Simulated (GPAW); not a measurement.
PtSeS (1T monolayer), treated twice.

The cell holds 3 atoms: 1 Pt, 1 S and 1 Se. Its edges and angles: a = 3.585 Å, b = 3.585 Å, c = 13.600 Å, α = 90.0°, β = 90.0°, γ = 120.0°. It derives from PtSeS. Vacuum lies along c.

```xyz
3
Lattice="3.5848 0.0000 0.0000 -1.7924 3.1045 0.0000 0.0000 0.0000 13.6000" Properties=species:S:1:pos:R:3
Pt    0.0000    0.0000    6.8452
S     0.0000    2.0697    8.0327
Se    1.7924    1.0348    5.5221
```

The structure was relaxed with LDA. The runs that relaxed it are not among those shown. Spin-orbit coupling is left out unless a run names it.

The first (GPAW, one-shot HSE06 on LDA, PAW, 12×12×1 mesh, static) moved the gap on the mesh from 1.52 eV to 2.30 eV.

Q: What gap does the second give (GPAW, G0W0 on LDA, extrapolated in the cutoff, PAW, 12×12×1 mesh, screening to 80 eV, full frequency, Hilbert transform)?

2.75 eV, that is +0.45 eV from the first. The hybrid holds a fixed share of exchange, while G0W0 computes the screening of this system.

These stock PAW sets were not made for GW; the filled d or f shell of Se lies in the frozen core, which bears on start and correction.

The program warns of a poor linear fit in the extrapolation of some level, so the extrapolated values are rough.

Wall times in the study that this comes from, which may hold more runs than are used here (GPAW, PtSeS, 3 atoms, k-mesh 12×12×1, cutoff 450 eV):

| run | level | bands | screening cutoff | frequencies | hardware | wall time |
| --- | --- | --- | --- | --- | --- | --- |
| SCF | LDA | – | – | – | 8 MPI ranks of Arm Neoverse V1, overloaded host | 57 s |
| states at fixed density | LDA | 255 | – | – | 8 MPI ranks of Arm Neoverse V1, shared host | 3.7 min |
| hybrid levels | HSE06 on LDA | – | – | – | 8 MPI ranks of Arm Neoverse V1, shared host | 13 s |
| G0W0 | LDA | – | 80 eV | full frequency | 8 MPI ranks of Arm Neoverse V1, shared host | 25 min |

Each time is that of one step. Some steps read the files of earlier runs, which need not all be listed here.

[Paths, hosts, dates, memory and timing lines, banners, echoed tables and standing remarks are left out of the program output.]

[Logs are printed without paths, hosts, clocks, repeated set-up lines and the standing remarks that a program may print on its own settings, such as how far it seeks lower states.]

[Runs of the session that timed out or met a known fault of the program may be left out.]

[Hosts, paths, dates, database ids (printed as entryN), source tags and the programs' standing remarks are cut or masked in the printed files.]
